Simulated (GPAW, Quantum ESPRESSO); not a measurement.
# C K ELNES/XANES of MgNi3C (Pm-3m) from DFT, part 2 of 4

Aim: the C K edge of MgNi3C (Pm-3m) by two routes, a Lanczos recursion (XSpectra) and a sum over empty bands (GPAW), to see which features are robust.

Quantum ESPRESSO 7.5 and GPAW 26.7.0; core-hole supercells, plane-wave PAW LDA.

So far. Step 2 (The field without a hole (Quantum ESPRESSO)): The mesh shows no gap, so the system is treated as a metal and the core electron is put at the Fermi level (neutral cell). Step 3 (Spectrum without a core hole, C atom 5 (Quantum …): Main maxima below 24 eV (height): 0.7 eV (1.10), 4.4 eV (1.89), 7.5 eV (1.79), 8.3 eV (1.77), 17.6 eV (1.84) and 21.4 eV (1.07).

**6. The atom with a core hole (Quantum ESPRESSO)**

Level of this step: all-electron atom with a core hole and its PAW potential, LDA, scalar-relativistic (Quantum ESPRESSO).

The frozen core must hold the hole, so the absorber gets a data set of its own.

The input, C.lda-n-kjpaw-1sch.ld1.in:

```
&input
   title='C', zed=6., rel=1, iswitch=3, dft='PZ',
   config='1s1 2s2 2p3'
/
&inputp
   file_pseudopw='C.lda-n-kjpaw-1sch.UPF', author='',
   lpaw=.true.,
   pseudotype=3,
   lloc=-1,
   rcloc=0.9,
   which_augfun='PSQ',
   rmatch_augfun_nc=.true.,
   nlcc=.true.,
   new_core_ps=.true.,
   rcore=0.7,
   tm=.true.,
   zval=5,
   lgipaw_reconstruction=.true., use_paw_as_gipaw=.true.
/
4
2S  1  0  2.00  0.00  1.00  1.20  0.0
2S  1  0  0.00  3.00  1.00  1.20  0.0
2P  2  1  3.00  0.00  0.90  1.40  0.0
2P  2  1  0.00  0.05  0.90  1.40  0.0
```

On the command line:

```bash
$ ld1.x < C.lda-n-kjpaw-1sch.ld1.in > C.lda-n-kjpaw-1sch.ld1.out
```

Output:

```text
     [... banner and references ...]
PAW data will be used for GIPAW calculation
     --------------------------- All-electron run ----------------------------

     C
     scalar relativistic calculation

     atomic number is  6.00
     dft =PZ   lsd =0 sic =0 latt =0  beta=0.20 tr2=1.0E-14
     Exchange-correlation= PZ
                           (   1   1   0   0   0   0   0)
     mesh =1073 r(mesh) = 100.30751 a.u. xmin = -7.00 dx = 0.01250
     1 Ry =  13.60569312 eV, c = 137.03599908

     n l     nl                  e(Ry)          e(Ha)          e(eV)
     1 0     1S 1( 1.00)       -23.2328       -11.6164      -316.0979
     2 0     2S 1( 2.00)        -1.1818        -0.5909       -16.0797
     2 1     2P 1( 3.00)        -0.5717        -0.2859        -7.7784

     final scf error:  6.3E-15 reached in  32 iterations

     Etot =     -53.774043 Ry,     -26.887022 Ha,    -731.633133 eV

     Ekin =      53.372641 Ry,      26.686321 Ha,     726.171780 eV
     Encl =    -128.611913 Ry,     -64.305957 Ha,   -1749.854222 eV
     Eh   =      28.740609 Ry,      14.370304 Ha,     391.035902 eV
     Exc  =      -7.275380 Ry,      -3.637690 Ha,     -98.986593 eV

     normalization and overlap integrals

     s(1S/1S) =  1.000000  <r> =   0.2594  <r2> =    0.0906  r(max) =   0.1688
     s(1S/2S) = -0.000134
     s(2S/2S) =  1.000000  <r> =   1.4319  <r2> =    2.4901  r(max) =   1.1005
     s(2P/2P) =  1.000000  <r> =   1.4619  <r2> =    2.8072  r(max) =   0.9712

     ------------------------ End of All-electron run ------------------------

     --------------------- Generating PAW atomic setup --------------------

      Generating local potential from pseudized AE potential:
      Matching radius rcloc =   0.9000

[...]
(   1   1   0   0   0   0   0)
     mesh =1073 r(mesh) = 100.30751 a.u. xmin = -7.00 dx = 0.01250
     1 Ry =  13.60569312 eV, c = 137.03599908

     n l     nl                  e(Ry)          e(Ha)          e(eV)
[...]
final scf error:  6.3E-15 reached in  32 iterations

     Etot =     -53.774043 Ry,     -26.887022 Ha,    -731.633133 eV

     Ekin =      53.372641 Ry,      26.686321 Ha,     726.171780 eV
     Encl =    -128.611913 Ry,     -64.305957 Ha,   -1749.854222 eV
     Eh   =      28.740609 Ry,      14.370304 Ha,     391.035902 eV
     Exc  =      -7.275380 Ry,      -3.637690 Ha,     -98.986593 eV

     normalization and overlap integrals

     s(1S/1S) =  1.000000  <r> =   0.2594  <r2> =    0.0906  r(max) =   0.1688
     s(1S/2S) = -0.000134
     s(2S/2S) =  1.000000  <r> =   1.4319  <r2> =    2.4901  r(max) =   1.1005
     s(2P/2P) =  1.000000  <r> =   1.4619  <r2> =    2.8072  r(max) =   0.9712

     ------------------------ End of All-electron run ------------------------

     ---------------------- Testing the pseudopotential ----------------------

     C
     scalar relativistic calculation

     atomic number is  6.00   valence charge is  5.00
     dft = SLA  PZ   NOGX NOGC   lsd =0 sic =0 latt =0  beta=0.20 tr2=1.0E-14
     mesh =1073 r(mesh) = 100.30751 xmin = -7.00 dx = 0.01250

     n l     nl             e AE (Ry)        e PS (Ry)    De AE-PS (Ry)
     1 0     2S   1( 2.00)       -1.18184       -1.18185        0.00001
     2 1     2P   1( 3.00)       -0.57170       -0.57171        0.00000

     eps = 2.8E-17  iter =  4

     Etot =     -53.774043 Ry,     -26.887022 Ha,    -731.633133 eV
     Etotps =   -21.421566 Ry,     -10.710783 Ha,    -291.455247 eV

     Ekin =      19.252164 Ry,       9.626082 Ha,     261.939038 eV
     Encl =     -49.305716 Ry,     -24.652858 Ha,    -670.838446 eV
     Ehrt =      15.907365 Ry,       7.953682 Ha,     216.430725 eV
     Ecxc =      -7.275378 Ry,      -3.637689 Ha,     -98.986565 eV
     (Ecc =      -0.299787 Ry,      -0.149894 Ha,      -4.078811 eV)

     ---------------------- End of pseudopotential test ----------------------
```

It took 0.66 s on 1 MPI rank of Arm Neoverse V1, shared host; peak memory 0.12 GiB.

Removing the core electron and adding it to the valence shell costs the free atom 287.2 eV.

**7. Supercell with XCH, C atom 5 (Quantum ESPRESSO)**

The holes are 5.4 Å apart. The excited electron is kept in the cell, where it fills the lowest empty states and screens the hole.

The input, scf.in:

```
&control
   calculation='scf', prefix='x', pseudo_dir='../pp', outdir='tmp', tprnfor=.true.
/
&system
   ibrav=0, nat=10, ntyp=4, nbnd=61
   ecutwfc=58, ecutrho=430
   occupations='smearing', smearing='mv', degauss=0.015
   nspin=2
   starting_magnetization(1)=0.20
/
&electrons
   conv_thr=1.0e-07, electron_maxstep=120
   mixing_beta=0.3, mixing_mode='local-TF'
/
ATOMIC_SPECIES
Ni 1.0 Ni.lda-n-kjpaw.UPF
Mg 1.0 Mg.lda-spnl-kjpaw.UPF
C0 1.0 C.lda-n-kjpaw-1sch.UPF
C 1.0 C.lda-n-kjpaw.UPF
CELL_PARAMETERS angstrom
  3.80890000 0.00000000 3.80890000
  0.00000000 3.80890000 3.80890000
  -3.80890000 0.00000000 3.80890000
ATOMIC_POSITIONS crystal
Ni   0.00000000 0.50000000 0.50000000
Ni   0.50000000 0.50000000 0.00000000
Ni   0.50000000 0.00000000 0.00000000
Ni   0.00000000 0.00000000 0.50000000
Ni   0.00000000 0.50000000 0.00000000
Ni   0.50000000 0.50000000 0.50000000
Mg   0.00000000 0.00000000 0.00000000
Mg   0.50000000 0.00000000 0.50000000
C0   0.25000000 0.50000000 0.75000000
C    0.75000000 0.50000000 0.25000000
K_POINTS automatic
7 7 7 0 0 0
```

On the command line:

```bash
$ OMP_NUM_THREADS=1 mpirun --oversubscribe --bind-to none -np 4 pw.x -nk 4 -in scf.in > scf.out
```

Output:

```text
     [... banner and references ...]
[banner, memory and clock lines left out]
using ibrav=0 with symmetry is DISCOURAGED, use correct ibrav instead

     G-vector sticks info

     bravais-lattice index     =            0
     lattice parameter (alat)  =      10.1792  a.u.
     unit-cell volume          =     745.8050 (a.u.)^3
     number of atoms/cell      =           10
     number of atomic types    =            4
     number of electrons       =        89.00
     number of Kohn-Sham states=           61
     kinetic-energy cutoff     =      58.0000  Ry
     charge density cutoff     =     430.0000  Ry
     scf convergence threshold =      1.0E-07
     mixing beta               =       0.3000
     number of iterations used =            8  local-TF  mixing
     Exchange-correlation= SLA  PZ   NOGX NOGC
                           (   1   1   0   0   0   0   0)

     celldm(1)=  10.179195  celldm(2)=   0.000000  celldm(3)=   0.000000
     celldm(4)=   0.000000  celldm(5)=   0.000000  celldm(6)=   0.000000

     crystal axes: (cart. coord. in units of alat)
               a(1) = (   0.707107   0.000000   0.707107 )
               a(2) = (   0.000000   0.707107   0.707107 )
               a(3) = (  -0.707107   0.000000   0.707107 )

     reciprocal axes: (cart. coord. in units 2 pi/alat)
               b(1) = (  0.707107 -0.707107  0.707107 )
               b(2) = (  0.000000  1.414214 -0.000000 )
               b(3) = ( -0.707107 -0.707107  0.707107 )

     PseudoPot. #1 for Ni:     Pseudo is Projector augmented-wave + core cor, Zval = 10.0

[...]
7.2092   7.6193   8.1511   8.1511   8.1511   8.4120   8.4120   9.0474
     9.0474   9.0474   9.4154   9.4154   9.4154   9.8297   9.8297  10.1214
    10.1214  10.1214  10.3743  10.3743  10.3743  10.4216  10.4216  10.8012
    10.8012  10.8012  10.8396  10.8396  10.8396  11.0358  12.4839  12.4839
    12.4839  14.3125  15.9997  16.0754  16.0754  16.0754  16.4387  16.4387
    19.9643  19.9643  19.9643  23.0195  23.0195

     [... bands of 39 further k-points ...]

     the Fermi energy is    11.4587 ev

!    total energy              =   -1404.45618150 Ry
     total all-electron energy =    -19148.680631 Ry
     estimated scf accuracy    <       0.00000009 Ry
     smearing contrib. (-TS)   =       0.00328798 Ry
     internal energy E=F+TS    =   -1404.45946948 Ry

     The total energy is F=E-TS. E is the sum of the following terms:
     one-electron contribution =    -269.85424900 Ry
     hartree contribution      =     229.25169809 Ry
     xc contribution           =    -290.63603732 Ry
     ewald contribution        =    -552.92424960 Ry
     one-center paw contrib.   =    -520.29663165 Ry

     total magnetization       =     0.00 Bohr mag/cell
     absolute magnetization    =     0.00 Bohr mag/cell

     convergence has been achieved in  14 iterations

     Forces acting on atoms (cartesian axes, Ry/au):

     atom    1 type  1   force =    -0.00000000   -0.00000000   -0.00029464
     atom    2 type  1   force =    -0.00000000   -0.00000000    0.00029464
     atom    3 type  1   force =     0.00000000   -0.00029464    0.00000000
[...]
atom    9 type  3   force =     0.00000000    0.00000000   -0.00000000
     atom   10 type  4   force =     0.00000000   -0.00000000   -0.00000000

     Total force =     0.000722     Total SCF correction =     0.000340
     SCF correction compared to forces is large: reduce conv_thr to get better values

     XML data file, charge density, pseudopotentials, collected wavefunctions
```

The job ended after 2.1 min (4 MPI ranks; peak memory 0.32 GiB).

Energy with the hole: -260531.072 eV, cores included.

**8. Spectrum with XCH, C atom 5 (Quantum ESPRESSO)**

The Lanczos recursion gives the spectrum without computing empty bands; each polarisation needs a run of its own on the full k mesh. xe0 is set between filled and empty states, and states below it are cut, here at the Fermi level, which holds the excited electron. The file of filecore holds the core orbital, taken from the hole-free data set.

The input, xspectra.in:

```
&input_xspectra
   calculation='xanes_dipole', edge='K'
   prefix='x', outdir='tmp', xiabs=3, xe0=11.4587
   xonly_plot=.false., x_save_file='xanes.sav'
   xniter=3000, xcheck_conv=20, xerror=0.005
   xcoordcrys=.false., xepsilon(1)=1, xepsilon(2)=0, xepsilon(3)=0
/
&plot
   xnepoint=413, xemin=-10, xemax=45, terminator=.true., cut_occ_states=.true.
   xgamma=0.4
/
&pseudos
   filecore='../C.wfc'
/
&cut_occ
   cut_desmooth=0.1, cut_stepl=0.05, cut_stepu=0.05, cut_ierror=1e-5
/
8 8 8 0 0 0
```

On the command line:

```bash
$ OMP_NUM_THREADS=1 mpirun --oversubscribe --bind-to none -np 4 xspectra.x -nk 4 -in xspectra.in > xspectra.out
```

Output:

```text
     [... banner and references ...]
Reading input_file

     calculation: xanes_dipole

     xepsilon  [cartesian coordinates]:   1.000000   0.000000   0.000000

     xonly_plot: FALSE
        => complete calculation: Lanczos + spectrum plot

     filecore (core-wavefunction file): ../C.wfc

     main plot parameters:
        cut_occ_states: TRUE
        gamma_mode:  constant
        -> using xgamma [eV]:  0.40
        xemin [eV]: -10.00
        xemax [eV]:  45.00
        xnepoint:  413
        xe0 [eV]:  11.458700 (energy zero read in input file)

     WARNING: variable ef_r is obsolete

                      Reading SCF save directory: x.save

     tmp/x.save/

     Exchange-correlation= PZ
                           (   1   1   0   0   0   0   0)

     G-vector sticks info

                           Getting the Fermi energy

     From SCF save directory (spin polarized work):
        ehomo [eV]:   11.8052 (highest occupied level:max of up and down)
        elumo [eV]:   11.8262 (lowest occupied level:min of up and down)
        ef    [eV]:   11.8052

     -> ef (in eV) will be written in x_save_file

                           Energy zero of the spectrum

     -> ef will NOT be used as energy zero of the spectrum
       (because xe0 read in input file)

     G-vector sticks info

     bravais-lattice index     =            0
     lattice parameter (alat)  =      10.1792  a.u.
     unit-cell volume          =     745.8050 (a.u.)^3
     number of atoms/cell      =           10
     number of atomic types    =            4
     number of electrons       =        89.00
     number of Kohn-Sham states=           61
     kinetic-energy cutoff     =      58.0000  Ry
     charge density cutoff     =     430.0000  Ry
     Exchange-correlation= PZ
                           (   1   1   0   0   0   0   0)

     celldm(1)=  10.179195  celldm(2)=   0.000000  celldm(3)=   0.000000
     celldm(4)=   0.000000  celldm(5)=   0.000000  celldm(6)=   0.000000

     crystal axes: (cart. coord. in units of alat)
               a(1) = (   0.707107   0.000000   0.707107 )
               a(2) = (   0.000000   0.707107   0.707107 )
               a(3) = (  -0.707107   0.000000   0.707107 )

     reciprocal axes: (cart. coord. in units 2 pi/alat)
               b(1) = (  0.707107 -0.707107  0.707107 )
               b(2) = (  0.000000  1.414214 -0.000000 )
               b(3) = ( -0.707107 -0.707107  0.707107 )

     PseudoPot. #1 for Ni:     Pseudo is Projector augmented-wave + core cor, Zval = 10.0

     PseudoPot. #2 for Mg:     Pseudo is Projector augmented-wave + core cor, Zval = 10.0

     ../pp/C.lda-n-kjpaw-1sch.UPF
     Pseudo is Projector augmented-wave + core cor, Zval =  5.0
     Shape of augmentation charge: PSQ
     Using radial grid of 1073 points,  4 beta functions with:
                l(1) =   0
                l(2) =   0
                l(3) =   1
                l(4) =   1
     Q(r) pseudized with 0 coefficients

     ../pp/C.lda-n-kjpaw.UPF
     Pseudo is Projector augmented-wave + core cor, Zval =  4.0
     Shape of augmentation charge: PSQ
     Using radial grid of 1073 points,  4 beta functions with:
                l(1) =   0
                l(2) =   0
                l(3) =   1
                l(4) =   1
     Q(r) pseudized with 0 coefficients

     atomic species   valence    mass     pseudopotential
     Ni               10.00     1.00000     Ni( 1.00)
     Mg               10.00     1.00000     Mg( 1.00)
     C0                5.00     1.00000     C ( 1.00)
     C                 4.00     1.00000     C ( 1.00)

     Starting magnetic structure
     atomic species   magnetization
     Ni              0.200
     Mg              0.000
     C0              0.000
     C               0.000

     48 Sym. Ops., with inversion, found

   Cartesian axes

     site n.     atom                  positions (alat units)
         1        Ni     tau(   1) = (  -0.3535534   0.3535534   0.7071068  )
         2        Ni     tau(   2) = (   0.3535534   0.3535534   0.7071068  )
[...]
8        Mg     tau(   8) = (   0.0000000   0.0000000   0.7071068  )
         9        C0     tau(   9) = (  -0.3535534   0.3535534   1.0606602  )
        10        C      tau(  10) = (   0.3535534   0.3535534   1.0606602  )

     number of k points=   512  Marzari-Vanderbilt smearing, width (Ry)=  0.0150

     Number of k-points >= 100: set verbosity='high' to print them.

     Dense  grid:   112123 G-vectors     FFT dimensions: (  72,  72,  72)

     Smooth grid:    44399 G-vectors     FFT dimensions: (  50,  50,  50)

     The potential is recalculated from file :
     tmp/x.save/charge-density

     Starting wfcs are   72 atomic wfcs
     Checking if some PAW data can be deallocated...

               Reading core wavefunction file for the absorbing atom

     ../C.wfc successfully read

                              Attributing the PAW radii
                     for the absorbing atom [units: Bohr radius]

        PAW proj 1: r_paw(l= 0)= 1.80  (1.5*r_cut)
        PAW proj 2: r_paw(l= 0)= 1.80  (1.5*r_cut)
        PAW proj 3: r_paw(l= 1)= 2.10  (1.5*r_cut)
        PAW proj 4: r_paw(l= 1)= 2.10  (1.5*r_cut)

        NB: The calculation will not necessary use all these r_paw values.
            - For a edge in the electric-dipole approximation,
              only the r_paw(l=1) values are used.
            - For a K edge in the electric-quadrupole approximation,
              only the r_paw(l=2) values are used.

            - For a L2 or L3 edge in the electric-quadrupole approximation,

              all projectors (s, p and d) are used.

     init_gipaw_1: projectors nearly linearly dependent:
     ntyp =  4, l/n1/n2 =  1 2 1  0.99384611

                          Starting XANES calculation
                     in the electric dipole approximation

     Method of calculation based on the Lanczos recursion algorithm
        - STEP 1: Construction of a kpoint-dependent Lanczos basis,
          in which the Hamiltonian is tridiagonal (each 'iter'
          corresponds to the calculation of one more Lanczos vector)
        - STEP 2: Calculation of the cross-section as a continued fraction
          averaged over the k-points.

     ... Begin STEP 1 ...

        Radial transition matrix element(s) used in the calculation of the
        initial vector of the Lanczos basis (|tilde{phi}_abs> normalized)
        | For PAW proj. (l=1) #1: radial matrix element =   0.223614813
        | For PAW proj. (l=1) #2: radial matrix element =   0.258003909

NB: the   256 k-point are not all listed below because npool=  4
        |-------------------------------------------------------------
        ! k-point #     1:  ( 0.0000,  0.0000,  0.0000),  0.0020,   1
        |-------------------------------------------------------------
 okvan= T
        |   Norm of the initial Lanczos vector: 0.17340365E+00
        |   Estimated error at iter     20:   1.00588230
        |   Estimated error at iter     40:   0.87967489
        |   Estimated error at iter     60:   0.70204690
        |   Estimated error at iter     80:   0.40208137
        |   Estimated error at iter    100:   0.09803846
[...]
!   => CONVERGED at iter    140 with error=  0.00003481
        |-------------------------------------------------------------
        ! k-point #     2:  (-0.0884, -0.0884,  0.0884),  0.0020,   1
        |-------------------------------------------------------------
 okvan= T
        |   Norm of the initial Lanczos vector: 0.17340366E+00
[...]
!   => CONVERGED at iter    440 with error=  0.00480019
        |-------------------------------------------------------------
     [... 253 further k-points ...]
        ! k-point #   256:  (-0.3536,  0.3536,  0.8839),  0.0020,   1
        |-------------------------------------------------------------
 okvan= T
        |   Norm of the initial Lanczos vector: 0.17340339E+00
[...]
|   Estimated error at iter    560:   0.01360281
        |   Estimated error at iter    580:   0.01112833
        |   Estimated error at iter    600:   0.00580650
        !   => CONVERGED at iter    620 with error=  0.00389090

     Results of STEP 1 successfully written in x_save_file
     x_save_file name:
     ->  xanes.sav
     x_save_file version:  2

     ... End STEP 1 ...

     ... Begin STEP 2 ...

     The spectrum is calculated using the following parameters:
        xe0 [eV]:   11.4587
        the occupied states are elimintate from the spectrum
        xemin [eV]: -10.00
        xemax [eV]:  45.00
        xnepoint:  413
        constant broadening parameter [eV]:    0.400
        Core level energy [eV]:  -284.2
         (from electron binding energy of neutral atoms in X-ray data booklet)

     Cross-section successfully written in xanes.dat

     ... End STEP 2 ...

                                END JOB XSpectra
```

It took 14 min on 4 MPI ranks; peak memory 0.2 GiB.

The C K spectrum, C atom 5, excited-electron core hole (neutral cell) (energy from the energy zero of the input (xe0, at the border of filled and empty states); intensity scaled to a mean of 1 over the first 20 eV; the points at xe0, where the cut of filled states can leave a spike, are interpolated):

```
E (eV)  intensity
  -2.0       0.08
  -1.0       0.18
   0.0       0.96
   1.0       0.86
   2.0       1.08
   3.0       1.68
   4.0       2.16
   5.0       1.29
   6.0       1.10
   7.0       1.55
   8.0       1.19
   9.0       0.42
  10.0       0.31
  11.0       0.29
  12.0       0.34
  13.0       0.46
  14.0       0.63
  15.0       1.04
  16.0       1.65
  17.0       1.70
  18.0       0.79
  19.0       0.54
  20.0       0.80
  21.0       0.84
  22.0       0.81
  23.0       0.57
  24.0       0.48
  25.0       0.58
  26.0       0.69
  27.0       0.48
  28.0       0.45
  29.0       0.39
  30.0       0.28
  31.0       0.22
  32.0       0.30
```

Main maxima below 24 eV (height): 0.4 eV (1.38), 3.9 eV (2.21), 6.8 eV (1.59), 16.3 eV (1.82) and 20.6 eV (0.92). 

The total-energy difference is 286.59 eV. One term is added: -6.67 eV, since the hole is spin-paired here and a spin-polarised one costs that much less in the free atom (computed apart). The photon energy is then 279.92 eV. The functional leaves an error in such absolute values: in the free atom LDA prices this hole 2.9 eV below PBE (computed apart), and PBE is itself good to a few eV.

[end of part 2 of 4]

[Banner, clock and machine lines of the logs are left out without a mark of their own.]

[Logs are printed without paths, hosts, clocks, repeated set-up lines and the standing remarks that a program may print on its own settings, such as how far it seeks lower states.]

[Hosts, paths, dates, database ids (printed as entryN), source tags and the programs' standing remarks are cut or masked in the printed files.]

[Lists of maxima count a maximum above −3 eV only where it reaches 4 % of the highest in the window and stands out from its surroundings by 2 % of it (1.5 % where it reaches 55 %); shoulders and weaker maxima are passed over, and of the rest the first, up to two pre-edge ones and the few strongest are named.]
